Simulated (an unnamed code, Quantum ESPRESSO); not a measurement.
# MnHg (P4/mmm): electron–phonon coupling with Quantum ESPRESSO, part 2 of 4

Each step names its level of theory.

So far. Step 2 (Relaxing tightly for phonons): The largest force is now zero by symmetry and the largest stress component 0.0098 GPa. Step 3 (Second program, ground state): With these potentials, mesh and smearing the cell is at 0.033 GPa. The relaxed cell has a = 3.311, c = 3.341 Å (conventional setting).

## 4. Second program, linear response: Fermi–Dirac smearing of 0.1 eV

Level of this step: DFT PBE, scalar-relativistic, plane waves, GBRV ultrasoft pseudopotentials (Quantum ESPRESSO).

ph.x gives each mode's frequency and linewidth; λ of a mode follows from Gaussian double-delta sums over the k mesh, here at four widths.

ph.in reads:

```
phonons and couplings
&inputph
   prefix = 'x'
   outdir = './tmp'
   tr2_ph = 1.0d-15
   fildyn = 'x.dyn'
   fildvscf = 'dvscf'
   ldisp = .true.
   nq1 = 2
   nq2 = 2
   nq3 = 2
   electron_phonon = 'simple'
   el_ph_ngauss = 0
   el_ph_sigma = 0.00734986
   el_ph_nsigma = 4
   alpha_mix(1) = 0.5
   amass(1) = 54.938
   amass(2) = 200.592
/
```

The run is started by

```console
$ OMP_NUM_THREADS=1 mpirun -n 4 ph.x -nk 4 -in ph.in > ph.x.log
```

The log of the run:

```text
[banner, memory and clock lines left out]
Program PHONON v.7.5

     ./tmp/x.save/

     IMPORTANT: XC functional enforced from input :
     Exchange-correlation= PBE
                           (   1   4   3   4   0   0   0)
     Any further DFT definition will be discarded
     Please, verify this is what you really want

     G-vector sticks info

     Check: negative core charge=   -0.000017
     Reading collected, re-writing distributed wavefunctions in ./tmp/

     Dynamical matrices for ( 2, 2, 2)  uniform grid of q-points
     (   6 q-points):
       N         xq(1)         xq(2)         xq(3)
       1   0.000000000   0.000000000   0.000000000
       2   0.000000000   0.000000000  -0.495498260
       3   0.000000000  -0.500000000   0.000000000
       4   0.000000000  -0.500000000  -0.495498260
       5  -0.500000000  -0.500000000   0.000000000
       6  -0.500000000  -0.500000000  -0.495498260

     Number and degeneracy of irreps per q-point
       N         xq(1)         xq(2)         xq(3)   N irreps
       1   0.000000000   0.000000000   0.000000000       4
        1   1   2   2
       2   0.000000000   0.000000000  -0.495498260       4
        1   2   1   2
       3   0.000000000  -0.500000000   0.000000000       6
     No degeneracy
       4   0.000000000  -0.500000000  -0.495498260       6
     No degeneracy
       5  -0.500000000  -0.500000000   0.000000000       4
        1   1   2   2
       6  -0.500000000  -0.500000000  -0.495498260       4
        1   2   1   2

     Saving dvscf to file. Distribute only q points, not irreducible representations.

     Calculation of q =    0.0000000   0.0000000   0.0000000

     phonons and couplings

     bravais-lattice index     =            6
     lattice parameter (alat)  =       6.2560  a.u.
     unit-cell volume          =     247.0748 (a.u.)^3
     number of atoms/cell      =            2
     number of atomic types    =            2
     kinetic-energy cut-off    =      52.0000  Ry
     charge density cut-off    =     416.0000  Ry
     convergence threshold     =      1.0E-15
     beta                      =       0.5000
     number of iterations used =            4
     Exchange-correlation= PBE
                           (   1   4   3   4   0   0   0)

     celldm(1)=    6.25605  celldm(2)=    0.00000  celldm(3)=    1.00909
     celldm(4)=    0.00000  celldm(5)=    0.00000  celldm(6)=    0.00000

     crystal axes: (cart. coord. in units of alat)
               a(1) = (  1.0000  0.0000  0.0000 )
               a(2) = (  0.0000  1.0000  0.0000 )
               a(3) = (  0.0000  0.0000  1.0091 )

     reciprocal axes: (cart. coord. in units 2 pi/alat)
               b(1) = (  1.0000  0.0000  0.0000 )
               b(2) = (  0.0000  1.0000  0.0000 )
               b(3) = (  0.0000  0.0000  0.9910 )

     Atoms inside the unit cell:

     Cartesian axes

     site n.  atom      mass           positions (alat units)
        1  Mn     54.9380   tau(    1) = (    0.50000    0.50000    0.50454  )
        2  Hg    200.5920   tau(    2) = (    0.00000    0.00000    0.00000  )

     Computing dynamical matrix for
                    q = (   0.0000000   0.0000000   0.0000000 )

     17 Sym.Ops. (with q -> -q+G )

     G cutoff =  412.4145  (  35393 G-vectors)     FFT grid: ( 45, 45, 45)
     G cutoff =  206.2073  (  12573 G-vectors)  smooth grid: ( 30, 30, 30)

     number of k points=    80  Fermi-Dirac smearing, width (Ry)=  0.0073

     PseudoPot. # 1 for Mn read from file:
     ./pseudo/Mn.upf
     Pseudo is Ultrasoft + core correction, Zval = 15.0
     Using radial grid of  859 points,  6 beta functions with:
                l(1) =   0
                l(2) =   0
                l(3) =   1
                l(4) =   1
                l(5) =   2
                l(6) =   2
     Q(r) pseudized with  8 coefficients,  rinner =    0.950   0.950   0.950
                                                       0.950   0.950

     PseudoPot. # 2 for Hg read from file:
     ./pseudo/Hg.upf
     Pseudo is Ultrasoft + core correction, Zval = 12.0
     Using radial grid of  985 points,  6 beta functions with:
                l(1) =   0
                l(2) =   0
                l(3) =   1
                l(4) =   1
                l(5) =   2
                l(6) =   2
     Q(r) pseudized with  8 coefficients,  rinner =    2.000   2.000   2.000
                                                       2.000   2.000

     Mode symmetry, D_4h(4/mmm) point group:

     Atomic displacements:
     There are    4 irreducible representations

     Representation     1      1 modes -  To be done

     Representation     2      1 modes -  To be done

     Representation     3      2 modes -  To be done

     Representation     4      2 modes -  To be done

     Alpha used in Ewald sum =   2.8000

     Representation #   1 mode #   1

     Self-consistent Calculation

     Pert. #  1: Fermi energy shift (Ry) =     0.0000E+00     0.0000E+00

      thresh= 1.000E-02 alpha_mix =  0.500 |ddv_scf|^2 =  1.910E-05

     Pert. #  1: Fermi energy shift (Ry) =     0.0000E+00     0.0000E+00

      thresh= 4.370E-04 alpha_mix =  0.500 |ddv_scf|^2 =  4.647E-07

     Pert. #  1: Fermi energy shift (Ry) =     0.0000E+00     0.0000E+00

      thresh= 6.817E-05 alpha_mix =  0.500 |ddv_scf|^2 =  2.087E-08

     Pert. #  1: Fermi energy shift (Ry) =     0.0000E+00     0.0000E+00

      thresh= 1.445E-05 alpha_mix =  0.500 |ddv_scf|^2 =  1.308E-09

     Pert. #  1: Fermi energy shift (Ry) =     0.0000E+00     0.0000E+00

      thresh= 3.616E-06 alpha_mix =  0.500 |ddv_scf|^2 =  8.622E-12

     Pert. #  1: Fermi energy shift (Ry) =     0.0000E+00     0.0000E+00

      thresh= 2.936E-07 alpha_mix =  0.500 |ddv_scf|^2 =  2.352E-13

     Pert. #  1: Fermi energy shift (Ry) =     0.0000E+00     0.0000E+00

      thresh= 4.850E-08 alpha_mix =  0.500 |ddv_scf|^2 =  3.157E-14

     Pert. #  1: Fermi energy shift (Ry) =     0.0000E+00     0.0000E+00

      thresh= 1.777E-08 alpha_mix =  0.500 |ddv_scf|^2 =  1.411E-15

     Pert. #  1: Fermi energy shift (Ry) =     0.0000E+00     0.0000E+00

      thresh= 3.757E-09 alpha_mix =  0.500 |ddv_scf|^2 =  3.327E-17

     End of self-consistent calculation

     Convergence has been achieved

     Representation #   2 mode #   2

     Self-consistent Calculation

     Pert. #  1: Fermi energy shift (Ry) =     0.0000E+00     0.0000E+00

      thresh= 1.000E-02 alpha_mix =  0.500 |ddv_scf|^2 =  5.212E-06

     Pert. #  1: Fermi energy shift (Ry) =     0.0000E+00     0.0000E+00

      thresh= 2.283E-04 alpha_mix =  0.500 |ddv_scf|^2 =  2.275E-08

     Pert. #  1: Fermi energy shift (Ry) =     0.0000E+00     0.0000E+00

[...]
Cartesian axes

     site n.     atom                  positions (alat units)
         1        Mn     tau(   1) = (   0.5000000   0.5000000   0.5045426  )
         2        Hg     tau(   2) = (   0.0000000   0.0000000   0.0000000  )

     number of k points=    80  Fermi-Dirac smearing, width (Ry)=  0.0073
                       cart. coord. in units 2pi/alat
[...]
k(   73) = (  -0.5000000  -0.5000000   0.0000000), wk =   0.0046296
        k(   74) = (  -1.0000000  -1.0000000  -0.4954983), wk =   0.0000000
        k(   75) = (  -0.5000000  -0.5000000   0.1651661), wk =   0.0092593
        k(   76) = (  -1.0000000  -1.0000000  -0.3303322), wk =   0.0000000
        k(   77) = (  -0.5000000  -0.5000000   0.3303322), wk =   0.0092593
        k(   78) = (  -1.0000000  -1.0000000  -0.1651661), wk =   0.0000000
        k(   79) = (  -0.5000000  -0.5000000  -0.4954983), wk =   0.0046296
        k(   80) = (  -1.0000000  -1.0000000  -0.9909965), wk =   0.0000000

     Dense  grid:    35393 G-vectors     FFT dimensions: (  45,  45,  45)

     Smooth grid:    12573 G-vectors     FFT dimensions: (  30,  30,  30)

     Check: negative core charge=   -0.000017

     The potential is recalculated from file :
     ./tmp/_ph0/x.q_6/x.save/charge-density

     Starting wfcs are   22 atomic +    1 random wfcs

     Band Structure Calculation
     Davidson diagonalization with overlap

     ethr =  3.70E-11,  avg # of iterations = 18.0

     End of band structure calculation

     Number of k-points >= 100: set verbosity='high' to print the bands.

     the Fermi energy is    13.9023 ev

     Writing config to output data dir ./tmp/_ph0/x.q_6/x.save/ :
     XML data file

     phonons and couplings

     bravais-lattice index     =            6
     lattice parameter (alat)  =       6.2560  a.u.
     unit-cell volume          =     247.0748 (a.u.)^3
     number of atoms/cell      =            2
     number of atomic types    =            2
     kinetic-energy cut-off    =      52.0000  Ry
     charge density cut-off    =     416.0000  Ry
     convergence threshold     =      1.0E-15
     beta                      =       0.5000
     number of iterations used =            4
     Exchange-correlation= PBE
                           (   1   4   3   4   0   0   0)

     celldm(1)=    6.25605  celldm(2)=    0.00000  celldm(3)=    1.00909
     celldm(4)=    0.00000  celldm(5)=    0.00000  celldm(6)=    0.00000

     crystal axes: (cart. coord. in units of alat)
               a(1) = (  1.0000  0.0000  0.0000 )
               a(2) = (  0.0000  1.0000  0.0000 )
               a(3) = (  0.0000  0.0000  1.0091 )

     reciprocal axes: (cart. coord. in units 2 pi/alat)
               b(1) = (  1.0000  0.0000  0.0000 )
               b(2) = (  0.0000  1.0000  0.0000 )
               b(3) = (  0.0000  0.0000  0.9910 )

     Atoms inside the unit cell:

     Cartesian axes

     site n.  atom      mass           positions (alat units)
        1  Mn     54.9380   tau(    1) = (    0.50000    0.50000    0.50454  )
        2  Hg    200.5920   tau(    2) = (    0.00000    0.00000    0.00000  )

     Computing dynamical matrix for
                    q = (  -0.5000000  -0.5000000  -0.4954983 )

     17 Sym.Ops. (with q -> -q+G )

     G cutoff =  412.4145  (  35393 G-vectors)     FFT grid: ( 45, 45, 45)
     G cutoff =  206.2073  (  12573 G-vectors)  smooth grid: ( 30, 30, 30)

     number of k points=   160  Fermi-Dirac smearing, width (Ry)=  0.0073

     PseudoPot. # 1 for Mn read from file:
     ./pseudo/Mn.upf
     Pseudo is Ultrasoft + core correction, Zval = 15.0
     Using radial grid of  859 points,  6 beta functions with:
[...]
l(5) =   2
                l(6) =   2
     Q(r) pseudized with  8 coefficients,  rinner =    0.950   0.950   0.950
                                                       0.950   0.950

     PseudoPot. # 2 for Hg read from file:
     ./pseudo/Hg.upf
     Pseudo is Ultrasoft + core correction, Zval = 12.0
     Using radial grid of  985 points,  6 beta functions with:
                l(1) =   0
                l(2) =   0
                l(3) =   1
                l(4) =   1
                l(5) =   2
                l(6) =   2
     Q(r) pseudized with  8 coefficients,  rinner =    2.000   2.000   2.000
                                                       2.000   2.000

     Mode symmetry, D_4h(4/mmm) point group:

     Atomic displacements:
     There are    4 irreducible representations

     Representation     1      1 modes -  To be done

     Representation     2      2 modes -  To be done

     Representation     3      1 modes -  To be done

     Representation     4      2 modes -  To be done

     Alpha used in Ewald sum =   2.8000

     Representation #   1 mode #   1

     Self-consistent Calculation

[...]
End of self-consistent calculation

     Convergence has been achieved

     Representation #   2 modes #   2   3

     Self-consistent Calculation

[...]
End of self-consistent calculation

     Convergence has been achieved

     Representation #   3 mode #   4

     Self-consistent Calculation

[...]
End of self-consistent calculation

     Convergence has been achieved

     Representation #   4 modes #   5   6

     Self-consistent Calculation

      thresh= 1.000E-02 alpha_mix =  0.500 |ddv_scf|^2 =  3.237E-06

      thresh= 1.799E-04 alpha_mix =  0.500 |ddv_scf|^2 =  5.326E-08

      thresh= 2.308E-05 alpha_mix =  0.500 |ddv_scf|^2 =  5.161E-10

      thresh= 2.272E-06 alpha_mix =  0.500 |ddv_scf|^2 =  1.026E-11

      thresh= 3.203E-07 alpha_mix =  0.500 |ddv_scf|^2 =  4.824E-13

      thresh= 6.945E-08 alpha_mix =  0.500 |ddv_scf|^2 =  7.093E-14

      thresh= 2.663E-08 alpha_mix =  0.500 |ddv_scf|^2 =  2.207E-15

      thresh= 4.698E-09 alpha_mix =  0.500 |ddv_scf|^2 =  9.398E-17

     End of self-consistent calculation

     Convergence has been achieved

     Number of q in the star =    1
     List of q in the star:
          1  -0.500000000  -0.500000000  -0.495498260

     Diagonalizing the dynamical matrix

     q = (   -0.500000000  -0.500000000  -0.495498260 )

 **************************************************************************
     freq (    1) =       2.533823 [THz] =      84.519230 [cm-1]
     freq (    2) =       2.572507 [THz] =      85.809591 [cm-1]
     freq (    3) =       2.572507 [THz] =      85.809591 [cm-1]
     freq (    4) =       4.088741 [THz] =     136.385711 [cm-1]
     freq (    5) =       4.088741 [THz] =     136.385711 [cm-1]
     freq (    6) =       4.133916 [THz] =     137.892602 [cm-1]
 **************************************************************************

     Mode symmetry, D_4h(4/mmm) point group:

     freq (   1-   1) =         84.5  [cm-1]   --> A_2u X_4' M_4'
     freq (   2-   3) =         85.8  [cm-1]   --> E_u  X_5' M_5'
     freq (   4-   5) =        136.4  [cm-1]   --> E_g  X_5  M_5
     freq (   6-   6) =        137.9  [cm-1]   --> B_2g X_3  M_3

     Gaussian Broadening:   0.007 Ry, ngauss=   0
     DOS = 19.116813 states/spin/Ry/Unit Cell at Ef= 13.962725 eV
     double delta at Ef =  0.023730
[...]
Gaussian Broadening:   0.015 Ry, ngauss=   0
     DOS = 11.570759 states/spin/Ry/Unit Cell at Ef= 13.916288 eV
     double delta at Ef =  8.319056
[...]
Gaussian Broadening:   0.022 Ry, ngauss=   0
     DOS = 10.179835 states/spin/Ry/Unit Cell at Ef= 13.879588 eV
     double delta at Ef = 51.799609
[...]
lambda(    5)=  0.0099   gamma=    1.61 GHz
     lambda(    6)=  0.0101   gamma=    1.67 GHz

     Gaussian Broadening:   0.029 Ry, ngauss=   0
     DOS =  9.951329 states/spin/Ry/Unit Cell at Ef= 13.851799 eV
     double delta at Ef =104.606863
     lambda(    1)=  0.0227   gamma=    1.39 GHz
     lambda(    2)=  0.0233   gamma=    1.47 GHz
     lambda(    3)=  0.0233   gamma=    1.47 GHz
     lambda(    4)=  0.0180   gamma=    2.86 GHz
     lambda(    5)=  0.0180   gamma=    2.86 GHz
     lambda(    6)=  0.0185   gamma=    3.00 GHz
```

Numbers from this step:

| Property | Result |
| --- | --- |
| highest frequency, solved or plainly interpolated | 177.1 cm⁻¹ |
| omega log against width | 10.27, 8.691, 7.589, 7.182 meV, at widths 0.1 to 0.4 eV |

As ph.x prints them, no sum rule imposed; at the zone centre the sum is no linewidth. Double-delta sums:

```
 q1   q2   q3  star  mode  omega (meV)  lambda_q, sigma 0.1 eV  lambda_q, sigma 0.2 eV  lambda_q, sigma 0.3 eV  lambda_q, sigma 0.4 eV  half width at sigma 0.2 (meV)
  0    0    0     1     1       -0.189                       0                       0                       0                       0                              0
  0    0    0     1     2       -0.189                       0                       0                       0                       0                              0
  0    0    0     1     3       0.9599                       0                       0                       0                       0                              0
  0    0    0     1     4        17.23                  0.0172                  0.0075                  0.0089                  0.0152                       0.005914
  0    0    0     1     5        17.23                  0.0172                  0.0075                  0.0089                  0.0152                       0.005914
  0    0    0     1     6         17.5                   0.017                  0.0078                  0.0106                  0.0176                       0.006369
  0    0  0.5     1     1        7.132                  0.0624                  0.0443                  0.0625                  0.0687                       0.006038
  0    0  0.5     1     2        7.132                  0.0624                  0.0443                  0.0625                  0.0687                       0.006038
  0    0  0.5     1     3        11.05                  0.0152                  0.0133                  0.0275                  0.0342                       0.004342
  0    0  0.5     1     4        16.87                  0.0745                  0.0363                  0.0384                  0.0449                        0.02754
  0    0  0.5     1     5        16.87                  0.0745                  0.0363                  0.0384                  0.0449                        0.02754
  0    0  0.5     1     6        19.77                   0.039                  0.0294                  0.0419                   0.046                        0.03073
  0  0.5    0     2     1         7.07                  0.0736                  0.0523                  0.0724                  0.0757                       0.006989
  0  0.5    0     2     2        7.123                  0.0713                  0.0516                  0.0705                  0.0765                       0.006989
  0  0.5    0     2     3        11.15                  0.0122                   0.009                  0.0225                  0.0325                       0.002978
  0  0.5    0     2     4        16.89                  0.0563                  0.0328                   0.039                  0.0464                        0.02502
  0  0.5    0     2     5         17.1                  0.0787                  0.0389                  0.0413                  0.0477                         0.0304
  0  0.5    0     2     6        19.59                  0.0607                  0.0348                  0.0416                  0.0473                        0.03565
  0  0.5  0.5     2     1        3.064                  0.0306                  0.0493                  0.1136                  0.1815                       0.001241
  0  0.5  0.5     2     2        3.514                  0.0382                  0.0452                  0.0889                  0.1385                       0.001489
  0  0.5  0.5     2     3        7.372                  0.0039                  0.0028                  0.0104                  0.0179                        4.14e-4
  0  0.5  0.5     2     4        16.91                 1.00e-4                  0.0021                  0.0065                  0.0144                       0.001613
  0  0.5  0.5     2     5        21.83                  0.0082                  0.0131                  0.0181                  0.0244                        0.01667
  0  0.5  0.5     2     6        21.96                   0.007                  0.0113                  0.0162                  0.0228                         0.0146
0.5  0.5    0     1     1        3.533                   0.014                    0.03                  0.0821                  0.1321                        9.93e-4
0.5  0.5    0     1     2        3.533                   0.014                    0.03                  0.0821                  0.1321                        9.93e-4
0.5  0.5    0     1     3        7.374                  0.0083                  0.0042                  0.0083                  0.0164                        6.20e-4
0.5  0.5    0     1     4         17.2                       0                  0.0024                  0.0079                  0.0166                       0.001861
0.5  0.5    0     1     5        21.82                  0.0025                  0.0074                  0.0172                  0.0252                       0.009471
0.5  0.5    0     1     6        21.82                  0.0025                  0.0074                  0.0172                  0.0252                       0.009471
0.5  0.5  0.5     1     1        10.48                       0                 8.00e-4                  0.0083                  0.0227                        2.48e-4
0.5  0.5  0.5     1     2        10.64                       0                 7.00e-4                  0.0089                  0.0233                        2.07e-4
0.5  0.5  0.5     1     3        10.64                       0                 7.00e-4                  0.0089                  0.0233                        2.07e-4
0.5  0.5  0.5     1     4        16.91                       0                  0.0018                  0.0099                   0.018                       0.001406
0.5  0.5  0.5     1     5        16.91                       0                  0.0018                  0.0099                   0.018                       0.001406
0.5  0.5  0.5     1     6         17.1                       0                  0.0016                  0.0101                  0.0185                       0.001241
```

Mean over the q mesh without its centre; few wavevectors enter, so none of the widths can be taken as converged. Table of coupling constant λ, lambda by Gaussian width:

```
Gaussian width (eV)  coupling constant λ, lambda
              0.100                        0.179
              0.200                        0.140
              0.300                        0.232
              0.400                        0.319
```

λ runs from 0.179 at 0.1 eV to 0.319 at 0.4 eV.

[end of part 2 of 4]

[Logs are printed without paths, hosts, clocks, repeated set-up lines and the standing remarks that a program may print on its own settings, such as how far it seeks lower states.]

[Hosts, paths, dates, database ids (printed as entryN), source tags and the programs' standing remarks are cut or masked in the printed files.]
